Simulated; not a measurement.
# I(V) of V(100) / 1 layer MgO / V(100)

Aim: the current through V(100) / 1 layer MgO / V(100) against voltage, with the density solved under bias.

Program: an electronic-structure code. Level of theory: plane-wave DFT, PBE+D3(BJ), PAW files; relaxation of a short slab with its lowest layers held; PAW set soft_1, in the first sound run; inputs show where later runs differ. Results are calculated unless marked as measured.

**1. Set-up**

The cell holds 10 atoms: 8 V, 1 O and 1 Mg. Cell: a = 3.026 Å, b = 3.026 Å, c = 28.459 Å, α = 90.0°, β = 90.0°, γ = 90.0°. It derives from MgO and V. Vacuum lies along c.

**2. Relaxing the junction's middle**

The distances at the junction aren't known in advance. A short slab of four layers a side finds them cheaply; its lowest layers are held. D3(BJ) dispersion is added in case the barrier binds weakly; it also acts between the metal's atoms, where it tends to overbind.

input.yaml reads:

```yaml
crystal:
  lattice:
    - [3.026, 0.0, 0.0]
    - [0.0, 3.026, 0.0]
    - [0.0, 0.0, 28.4585928719]
  atoms:
    - { symbol: V, position: [0.5, 0.5, 0.2108326307] }
    - { symbol: V, position: [0.0, 0.0, 0.2639975924] }
    - { symbol: V, position: [0.5, 0.5, 0.3171625541] }
    - { symbol: V, position: [0.0, 0.0, 0.3703275158] }
    - { symbol: O, position: [0.0, 0.0, 0.4472918423] }
    - { symbol: Mg, position: [0.5, 0.5, 0.4472918423] }
    - { symbol: V, position: [0.0, 0.0, 0.5242561689] }
    - { symbol: V, position: [0.5, 0.5, 0.5774211306] }
    - { symbol: V, position: [0.0, 0.0, 0.6305860923] }
    - { symbol: V, position: [0.5, 0.5, 0.683751054] }
kpoints:
  mp_grid: { grid: [8, 8, 1] }
hamiltonian:
  xc: pbe
  dispersion: d3bj
  pseudopotentials: { kind: paw, paw: { folder: soft_1 } }
scf:
  occupations: { method: fermi_dirac, width: 0.1 }
relax:
  f_tol: 0.03
  max_steps: 80
  constraints: [{ sites: [0, 1] }]
output:
  write_potential: true
  write_density: true
  volumetric_format: npy
```

Launch:

```console
$ dft run input.yaml --threads 4 --pin off --max-ram 15360MiB --backend cpu --events-out ev --progress --plain --runs-dir out
```

Numbers of over 12 decimals in the logs are rounded to 6 here.

Log:

```text
Warning: crystal.symmetry: narrowed to the stabiliser of the relax constraints — unitary ops 16 → 8; lowered at sites 0, 1, 8, 9 (the operations that carried what is held of a site onto what its image site leaves free; the constrained walk keeps no symmetry that its constraints do not admit)
Engine: dft, aarch64-unknown-linux-gnu
Pseudopotentials: kind: paw
Pseudopotential: V, paw, valence charge 13, recommended cutoff 420 eV (normal), soft_1/V.paw
Pseudopotential: O, paw, valence charge 6, recommended cutoff 420 eV (normal), soft_1/O.paw
Pseudopotential: Mg, paw, valence charge 10, recommended cutoff 420 eV (normal), soft_1/Mg.paw
Functional definition: PBE
  parameter kappa = 0.804
  parameter beta = 0.066725
  exchange = pbe_x(kappa = kappa, mu = beta*pi^2/3)
  correlation = pbe_c(beta = beta)
Crystal: 10 atoms, lattice volume = 260.586 Å³
Basis set: ecut = 420 eV, 5039 PW (Γ), exchange–correlation on 48×48×384 points (8 copies of the dense FFT grid, shifted against one another)
Bands: 72, of which v1, the nominal top of the filled ones, is band 60 counted from 1 (59 counted from 0)
Symmetry: 8 space group operations
k-points: 15 of 64
Non-local potential: V, projectors of the file, l = 0: 3, l = 1: 2, l = 2: 3, l = 3: 1
Non-local potential: O, projectors of the file, l = 0: 2, l = 1: 2, l = 2: 1
Non-local potential: Mg, projectors of the file, l = 0: 3, l = 1: 2, l = 2: 1
PAW form: soft (Blöchl's): semilocal exchange-correlation on the pseudo side does not see the compensation charge
PAW one-centre angular grid: V, 590 points (default); XC on 64 Gauss nodes
PAW one-centre angular grid: O, 110 points (default); XC on 64 Gauss nodes
PAW one-centre angular grid: Mg, 110 points (default); XC on 64 Gauss nodes
Initial density: superposition of atomic densities (neutral atoms: chi_scale 0, normalization atom)
Initial wavefunctions: pseudopotential atomic-orbital guess
Functional: x = pbe(κ = 0.804, μ = 0.219515), c = pbe(β = 0.066725)
SCF iter   1: F=—  HF=-25804.391576 eV  |F-HF|=—  |Δ(HF+E_count)|=         —  Δρ=1.18e-1  dr2=1.53e2  ethr=3.10e-3  ⟨swp⟩=8.8  Hψ=5001  notcnv=0
preconditioner: auto → LDOS  [metal: Δε(μ)=0.051 eV  Ē_g=3.864 eV  σ=0.100 eV  W_gap=0.13  n_scr=64 (ndim 8)  ℏωp=15.6 eV  f_vac=0.401  D(μ)=9.09/eV (n_scr^D=74)  β→1.0]
SCF iter   2: F=—  HF=-25835.533473 eV  |F-HF|=—  |Δ(HF+E_count)|=    3.11e1  Δρ=2.70e-1  dr2=2.78e3  ethr=3.10e-3  ⟨swp⟩=14.7  Hψ=11329  notcnv=0  defer=1  recentre
SCF iter   3: F=—  HF=-25796.463830 eV  |F-HF|=—  |Δ(HF+E_count)|=    3.91e1  Δρ=6.87e-2  dr2=7.95e1  ethr=3.10e-3  ⟨swp⟩=12.4  Hψ=6030  notcnv=0  defer=7
SCF iter   4: F=—  HF=-25795.843086 eV  |F-HF|=—  |Δ(HF+E_count)|=   6.21e-1  Δρ=1.92e-2  dr2=1.92e1  ethr=3.10e-3  ⟨swp⟩=8.3  Hψ=3212  notcnv=0  defer=23
SCF iter   5: F=—  HF=-25794.602759 eV  |F-HF|=—  |Δ(HF+E_count)|=    1.24e0  Δρ=1.02e-2  dr2=7.53e0  ethr=3.10e-3  ⟨swp⟩=4.5  Hψ=1953  notcnv=0  defer=7
SCF iter   6: F=—  HF=-25793.692807 eV  |F-HF|=—  |Δ(HF+E_count)|=   9.10e-1  Δρ=6.66e-3  dr2=2.23e0  ethr=3.10e-3  ⟨swp⟩=3.4  Hψ=1424  notcnv=0  defer=6
SCF iter   7: F=—  HF=-25793.174849 eV  |F-HF|=—  |Δ(HF+E_count)|=   5.18e-1  Δρ=5.60e-3  dr2=7.07e-1  ethr=1.86e-3  ⟨swp⟩=3.7  Hψ=1518  notcnv=0  defer=3
SCF iter   8: F=—  HF=-25792.995605 eV  |F-HF|=—  |Δ(HF+E_count)|=   1.79e-1  Δρ=5.48e-3  dr2=7.49e-2  ethr=5.89e-4  ⟨swp⟩=4.1  Hψ=1665  notcnv=0  defer=2
SCF iter   9: F=—  HF=-25793.493825 eV  |F-HF|=—  |Δ(HF+E_count)|=   4.98e-1  Δρ=8.30e-3  dr2=6.99e0  ethr=6.24e-5  ⟨swp⟩=7.1  Hψ=3417  notcnv=0  defer=5  recentre
SCF iter  10: F=—  HF=-25793.110747 eV  |F-HF|=—  |Δ(HF+E_count)|=   3.83e-1  Δρ=3.11e-3  dr2=4.81e-1  ethr=6.24e-5  ⟨swp⟩=5.9  Hψ=2959  notcnv=0  defer=5
SCF iter  11: F=—  HF=-25793.017040 eV  |F-HF|=—  |Δ(HF+E_count)|=   9.37e-2  Δρ=1.08e-3  dr2=9.13e-2  ethr=6.24e-5  ⟨swp⟩=3.0  Hψ=1575  notcnv=0  defer=2
SCF iter  12: F=—  HF=-25793.011574 eV  |F-HF|=—  |Δ(HF+E_count)|=   5.47e-3  Δρ=1.32e-3  dr2=6.98e-2  ethr=6.24e-5  ⟨swp⟩=2.9  Hψ=1536  notcnv=0
SCF iter  13: F=—  HF=-25793.047348 eV  |F-HF|=—  |Δ(HF+E_count)|=   3.58e-2  Δρ=1.94e-3  dr2=1.85e-1  ethr=5.82e-5  ⟨swp⟩=1.9  Hψ=1232  notcnv=0  recentre
SCF iter  14: F=—  HF=-25793.002978 eV  |F-HF|=—  |Δ(HF+E_count)|=   4.44e-2  Δρ=2.42e-4  dr2=1.61e-3  ethr=5.82e-5  ⟨swp⟩=2.5  Hψ=1462  notcnv=0
SCF iter  15: F=—  HF=-25793.002861 eV  |F-HF|=—  |Δ(HF+E_count)|=   1.17e-4  Δρ=1.05e-4  dr2=1.07e-4  ethr=1.34e-6  ⟨swp⟩=2.9  Hψ=1625  notcnv=0
SCF iter  16: F=—  HF=-25793.002931 eV  |F-HF|=—  |Δ(HF+E_count)|=   7.00e-5  Δρ=8.45e-5  dr2=1.58e-4  ethr=8.88e-8  ⟨swp⟩=2.9  Hψ=1678  notcnv=0
SCF iter  17: F=-25793.002906 eV  HF=-25793.002905 eV  |F-HF|=1.60e-6  |Δ(HF+E_count)|=   2.59e-5  Δρ=2.70e-5  dr2=9.63e-6  ethr=1.87e-8  ⟨swp⟩=17.5  Hψ=12345  notcnv=0
SCF 1 converged in 17 iterations: F = -25793.002906 eV  dr2 = 9.63e-6
  Residual-converged pass: ⟨swp⟩=1.4  Hψ=1162  notcnv=0  max |occ|·‖R‖ = 7.1e-9 eV (tolerance 1.0e-8 eV)  dr2=9.63e-6  dr2_onsite=1.88e-7  max |Δocc| = 3.2e-10
  greatest PAW one-centre occupation: 1.000 electrons in one spin orbital (limit 2), on the Mg atom at site 5 (counted from 0), in its partial waves of l = 0
relax step   1: F+E_penalty+E_count = -25793.00290629 eV  Δ(F+E_penalty+E_count) = +0.000e0 eV  max|allowed force component| = 1.132e0 eV/Å  Δτ_max = 0.0000 Å  (17 SCF iters, dr2 threshold 2.25e-5 eV, accepted)
Initial density: handed on by an earlier stage of this run
Initial wavefunctions: those handed on with the density
SCF iter   1: F=—  HF=-25793.395303 eV  |F-HF|=—  |Δ(HF+E_count)|=         —  Δρ=2.47e-2  dr2=1.22e1  ethr=3.10e-3  ⟨swp⟩=7.9  Hψ=2996  notcnv=0
preconditioner: auto → LDOS  [metal: Δε(μ)=0.011 eV  Ē_g=3.893 eV  σ=0.100 eV  W_gap=0.03  n_scr=64 (ndim 8)  ℏωp=15.9 eV  f_vac=0.422  D(μ)=15.26/eV (n_scr^D=172)  β→1.0]
SCF iter   2: F=—  HF=-25793.282327 eV  |F-HF|=—  |Δ(HF+E_count)|=   1.13e-1  Δρ=1.69e-2  dr2=2.17e0  ethr=3.10e-3  ⟨swp⟩=2.5  Hψ=1491  notcnv=0
SCF iter   3: F=—  HF=-25793.203578 eV  |F-HF|=—  |Δ(HF+E_count)|=   7.87e-2  Δρ=3.60e-3  dr2=1.24e-1  ethr=1.81e-3  ⟨swp⟩=2.5  Hψ=1455  notcnv=0
SCF iter   4: F=—  HF=-25793.201390 eV  |F-HF|=—  |Δ(HF+E_count)|=   2.19e-3  Δρ=1.24e-3  dr2=2.07e-2  ethr=1.03e-4  ⟨swp⟩=2.0  Hψ=1437  notcnv=0
SCF iter   5: F=—  HF=-25793.201430 eV  |F-HF|=—  |Δ(HF+E_count)|=   4.01e-5  Δρ=4.08e-4  dr2=2.13e-3  ethr=1.73e-5  ⟨swp⟩=1.9  Hψ=1237  notcnv=0
SCF iter   6: F=—  HF=-25793.201438 eV  |F-HF|=—  |Δ(HF+E_count)|=   7.64e-6  Δρ=1.51e-4  dr2=1.61e-4  ethr=1.78e-6  ⟨swp⟩=2.0  Hψ=1398  notcnv=0
SCF iter   7: F=-25793.201405 eV  HF=-25793.201437 eV  |F-HF|=3.20e-5  |Δ(HF+E_count)|=   1.19e-6  Δρ=8.30e-5  dr2=4.34e-5  ethr=6.68e-8  ⟨swp⟩=12.7  Hψ=10715  notcnv=0
SCF 2 converged in 7 iterations: F = -25793.201405 eV  dr2 = 4.34e-5
relax step   2: F+E_penalty+E_count = -25793.20140455 eV  Δ(F+E_penalty+E_count) = -1.985e-1 eV  max|allowed force component| = 6.266e-1 eV/Å  Δτ_max = 0.1946 Å  (7 SCF iters, dr2 threshold 8.01e-5 eV, accepted)
SCF iter   1: F=—  HF=-25793.643018 eV  |F-HF|=—  |Δ(HF+E_count)|=         —  Δρ=3.16e-2  dr2=2.22e1  ethr=3.10e-3  ⟨swp⟩=4.8  Hψ=2789  notcnv=0
preconditioner: auto → LDOS  [metal: Δε(μ)=0.024 eV  Ē_g=3.946 eV  σ=0.100 eV  W_gap=0.06  n_scr=64 (ndim 8)  ℏωp=15.9 eV  f_vac=0.429  D(μ)=14.98/eV (n_scr^D=172)  β→1.0]
SCF iter   2: F=—  HF=-25793.424871 eV  |F-HF|=—  |Δ(HF+E_count)|=   2.18e-1  Δρ=1.52e-2  dr2=1.58e0  ethr=3.10e-3  ⟨swp⟩=2.5  Hψ=1403  notcnv=0
SCF iter   3: F=—  HF=-25793.375726 eV  |F-HF|=—  |Δ(HF+E_count)|=   4.91e-2  Δρ=7.41e-3  dr2=3.45e-1  ethr=1.31e-3  ⟨swp⟩=2.9  Hψ=1431  notcnv=0
SCF iter   4: F=—  HF=-25793.363894 eV  |F-HF|=—  |Δ(HF+E_count)|=   1.18e-2  Δρ=1.50e-3  dr2=3.15e-2  ethr=2.88e-4  ⟨swp⟩=1.9  Hψ=1301  notcnv=0
SCF iter   5: F=—  HF=-25793.363162 eV  |F-HF|=—  |Δ(HF+E_count)|=   7.32e-4  Δρ=7.88e-4  dr2=7.14e-3  ethr=2.63e-5  ⟨swp⟩=1.9  Hψ=1303  notcnv=0
SCF iter   6: F=—  HF=-25793.363041 eV  |F-HF|=—  |Δ(HF+E_count)|=   1.21e-4  Δρ=1.77e-4  dr2=2.72e-4  ethr=5.95e-6  ⟨swp⟩=2.0  Hψ=1268  notcnv=0
SCF iter   7: F=—  HF=-25793.363032 eV  |F-HF|=—  |Δ(HF+E_count)|=   9.32e-6  Δρ=7.15e-5  dr2=2.62e-5  ethr=2.27e-7  ⟨swp⟩=2.3  Hψ=1526  notcnv=0
SCF iter   8: F=-25793.363021 eV  HF=-25793.363036 eV  |F-HF|=1.51e-5  |Δ(HF+E_count)|=   4.86e-6  Δρ=4.62e-5  dr2=1.68e-5  ethr=2.05e-8  ⟨swp⟩=13.7  Hψ=10846  notcnv=0
SCF 3 converged in 8 iterations: F = -25793.363021 eV  dr2 = 1.68e-5
relax step   3: F+E_penalty+E_count = -25793.36302132 eV  Δ(F+E_penalty+E_count) = -1.616e-1 eV  max|allowed force component| = 2.565e-1 eV/Å  Δτ_max = 0.1946 Å  (8 SCF iters, dr2 threshold 2.45e-5 eV, accepted)
[...]
relax step   4: F+E_penalty+E_count = -25793.50746228 eV  Δ(F+E_penalty+E_count) = -1.444e-1 eV  max|allowed force component| = 3.030e-1 eV/Å  Δτ_max = 0.1973 Å  (10 SCF iters, dr2 threshold 1.10e-5 eV, accepted)
[...]
relax step   5: F+E_penalty+E_count = -25793.63089690 eV  Δ(F+E_penalty+E_count) = -1.234e-1 eV  max|allowed force component| = 1.924e-1 eV/Å  Δτ_max = 0.1949 Å  (9 SCF iters, dr2 threshold 1.54e-5 eV, accepted)
[...]
relax step   6: F+E_penalty+E_count = -25793.68927973 eV  Δ(F+E_penalty+E_count) = -5.838e-2 eV  max|allowed force component| = 2.176e-1 eV/Å  Δτ_max = 0.2000 Å  (9 SCF iters, dr2 threshold 1.49e-5 eV, accepted)
[...]
relax step   7: F+E_penalty+E_count = -25793.70228211 eV  Δ(F+E_penalty+E_count) = -1.300e-2 eV  max|allowed force component| = 1.272e-1 eV/Å  Δτ_max = 0.1405 Å  (8 SCF iters, dr2 threshold 1.91e-5 eV, accepted)
[...]
relax step   8: F+E_penalty+E_count = -25793.70429495 eV  Δ(F+E_penalty+E_count) = -2.013e-3 eV  max|allowed force component| = 1.133e-2 eV/Å  Δτ_max = 0.0264 Å  (7 SCF iters, dr2 threshold 5.52e-6 eV, accepted)
iter 1 solved again at ethr=1.13e-9 eV; its pass at ethr=3.10e-3 eV (dr2=1.35e-6 eV) is discarded
SCF iter   1: F=—  HF=-25793.704580 eV  |F-HF|=—  |Δ(HF+E_count)|=         —  Δρ=1.40e-5  dr2=1.34e-6  ethr=1.13e-9  ⟨swp⟩=2.0  Hψ=2692  notcnv=0
preconditioner: auto → LDOS  [metal: Δε(μ)=0.026 eV  Ē_g=4.129 eV  σ=0.100 eV  W_gap=0.06  n_scr=64 (ndim 8)  ℏωp=15.9 eV  f_vac=0.452  D(μ)=14.57/eV (n_scr^D=156)  β→1.0]
SCF iter   2: F=—  HF=-25793.704296 eV  |F-HF|=—  |Δ(HF+E_count)|=   2.84e-4  Δρ=1.54e-5  dr2=7.28e-7  ethr=1.12e-9  ⟨swp⟩=2.3  Hψ=2077  notcnv=0
SCF iter   3: F=—  HF=-25793.704296 eV  |F-HF|=—  |Δ(HF+E_count)|=   1.23e-8  Δρ=5.33e-6  dr2=1.11e-7  ethr=6.07e-10  ⟨swp⟩=2.0  Hψ=1454  notcnv=0
SCF iter   4: F=-25793.704296 eV  HF=-25793.704296 eV  |F-HF|=5.30e-8  |Δ(HF+E_count)|=   1.13e-8  Δρ=3.02e-6  dr2=6.06e-8  ethr=8.33e-11  ⟨swp⟩=10.9  Hψ=7895  notcnv=0
SCF 9 converged in 4 iterations: F = -25793.704296 eV  dr2 = 6.06e-8
relax step   9: F+E_penalty+E_count = -25793.70429572 eV  Δ(F+E_penalty+E_count) = -7.727e-7 eV  max|allowed force component| = 1.133e-2 eV/Å  Δτ_max = 0.0000 Å  (4 SCF iters, accepted)
NSCF: frozen V_eff on 15 k-points
the band table was solved once a step of the walk had ended and its energy, with any forces and stress, was formed, with the checks that follow a solve (5221 applications of the Hamiltonian). They found nothing against the state; the energy, forces and stress were not computed again (output.eigenvalues in the input reference)
WARN: The output density's exchange-correlation potential varies sharply where the density is thin. Do not read a vacuum level from v_tot or v_xc, or from such a field of the output density. On a cell that repeats whose density bears no net charge and no dipole along the vacuum's axis use v_es (v_loc + v_h of the components); under efield.dipole_correction with no amplitude use v_es + v_field, which holds any externa [...]
SCF converged after 4 iterations
Free energy (F): -25793.704296 eV
Harris-Foulkes:  -25793.704296 eV  (|F-HF|=5.30e-8)
Internal energy: -25793.229858 eV  (E = F + TS)
E sigma→0 (E₀):  -25793.467077 eV
Entropy (-TS):   -0.474438 eV (-47.444 meV/atom)
Fermi energy:    6.031736 eV
--- Per-component energies (eV) ---
  E_band       = -2669.859767
  E_kinetic    = 2603.795763
  E_local      = -181609.881534  (includes V_loc(G=0)·N_el)
  E_nonlocal   = 903.711368
  E_hartree    = 89251.708570
  E_xc         = -1016.695285
  E_vxc        = -1287.486617  (∫ρ·V_xc dr)
  E_paw        = -9467.254509  (= ΣΔE_a)
  E_vpaw       = -1783.392855  (= ΣTr[D̂ρ^β])
  E_aug_tail   = 0.009016  (compensation charges beyond the density's cutoff)
  E_ewald      = 73546.201131
  E_disp       = -4.824378  (pairwise vdW)
  E_smearing   = -0.474438  (= −TS)
  E_closure    = 0.000000  (closes the sum)
  Σ components = -25793.704296   (vs F -25793.704296, Δ=0.00e0)
--- Forces (eV/Å), atoms counted from 1 ---
  atom   1  V      0.00000000    -0.00000000     1.00590131
  atom   2  V     -0.00000000     0.00000000    -1.01714400
  atom   3  V      0.00000000     0.00000000     0.00324742
  atom   4  V     -0.00000000    -0.00000000    -0.00512487
  atom   5  O      0.00000000    -0.00000000     0.01133188
  atom   6  Mg     0.00000000     0.00000000     0.00055116
  atom   7  V     -0.00000000    -0.00000000    -0.00788755
  atom   8  V      0.00000000     0.00000000     0.00555462
  atom   9  V     -0.00000000     0.00000000    -0.00033093
  atom  10  V      0.00000000    -0.00000000     0.00389100
  max |Σ_I F_I| component: 9.95e-6 eV/Å
--- Band table (eV; the first three rows and the last of 15) ---
  k-point 0: bands = [... 56 lower, 6.1462, 6.2089, 6.2089, 6.3136, 6.3136, 6.4082, 6.4082, 6.4985, ... 8 higher]
  k-point 1: bands = [... 56 lower, 5.8902, 5.9797, 6.0617, 6.1843, 6.3576, 6.4108, 6.4434, 6.4854, ... 8 higher]
  k-point 2: bands = [... 56 lower, 5.5031, 5.5188, 5.9435, 6.0871, 6.1307, 6.2877, 6.3976, 6.4404, ... 8 higher]
  k-point 14: bands = [... 56 lower, 5.2212, 5.2212, 5.4884, 5.4884, 6.9765, 6.9765, 7.5127, 7.5256, ... 8 higher]
--- Relaxed structure (9 steps of the walk, 9 accepted, 0 SCFs on fresh bases) ---
  F+E_penalty+E_count = -25793.70429572 eV   max|allowed force component| = 1.133e-2 eV/Å
  atoms:
    - { symbol: V, position: [0.5, 0.5, 0.210833] }
    - { symbol: V, position: [0.0, 0.0, 0.263998] }
    - { symbol: V, position: [0.5, 0.5, 0.315728] }
    - { symbol: V, position: [-1.6372622751659516e-17, 0, 0.361367] }
    - { symbol: O, position: [-2.839418051230655e-17, 0.0, 0.431752] }
    - { symbol: Mg, position: [0.5, 0.5, 0.431760] }
    - { symbol: V, position: [-4.060217232651516e-17, 0.0, 0.502036] }
    - { symbol: V, position: [0.5, 0.5, 0.547188] }
    - { symbol: V, position: [-5.460913247067105e-17, 0.0, 0.600700] }
    - { symbol: V, position: [0.5, 0.5, 0.645684] }
```

Wall time 93 s (4 threads of Arm Neoverse V1, shared host); peak memory 0.82 GiB.

This run has no spin polarisation, although V can carry a moment.

Step by step:

| step | energy less that of the first step (eV) | largest force component (eV/Å) |
| --- | --- | --- |
| 1 | 0.0000 | 1.1322 |
| 2 | -0.1985 | 0.6266 |
| 3 | -0.3601 | 0.2565 |
| 4 | -0.5046 | 0.3030 |
| 5 | -0.6280 | 0.1924 |
| 6 | -0.6864 | 0.2176 |
| 7 | -0.6994 | 0.1272 |
| 8 | -0.7014 | 0.0113 |
| 9 | -0.7014 | 0.0113 |

The atoms that moved most (Å):

| atom | dx | dy | dz | length |
| --- | --- | --- | --- | --- |
| V10 | 0.000 | 0.000 | -1.083 | 1.083 |
| V8 | 0.000 | 0.000 | -0.860 | 0.860 |
| V9 | 0.000 | 0.000 | -0.851 | 0.851 |
| V7 | 0.000 | 0.000 | -0.632 | 0.632 |
| O5 | 0.000 | 0.000 | -0.442 | 0.442 |
| Mg6 | 0.000 | 0.000 | -0.442 | 0.442 |
| V4 | 0.000 | 0.000 | -0.255 | 0.255 |
| V3 | 0.000 | 0.000 | -0.041 | 0.041 |

Numbers from this step:

| Item | Value |
| --- | --- |
| free energy | -25793.7043 eV |
| energy at zero smearing | -25793.4671 eV |
| Fermi energy | 6.032 eV |

The largest force component on a free atom ends at 0.011 eV/Å, under the tolerance of 0.03, after 9 steps.

[end of part 1 of 2]

[Logs are printed without paths, hosts, clocks, repeated set-up lines and the standing remarks that a program may print on its own settings, such as how far it seeks lower states.]

[Hosts, paths, dates, database ids (printed as entryN), source tags and the programs' standing remarks are cut or masked in the printed files.]
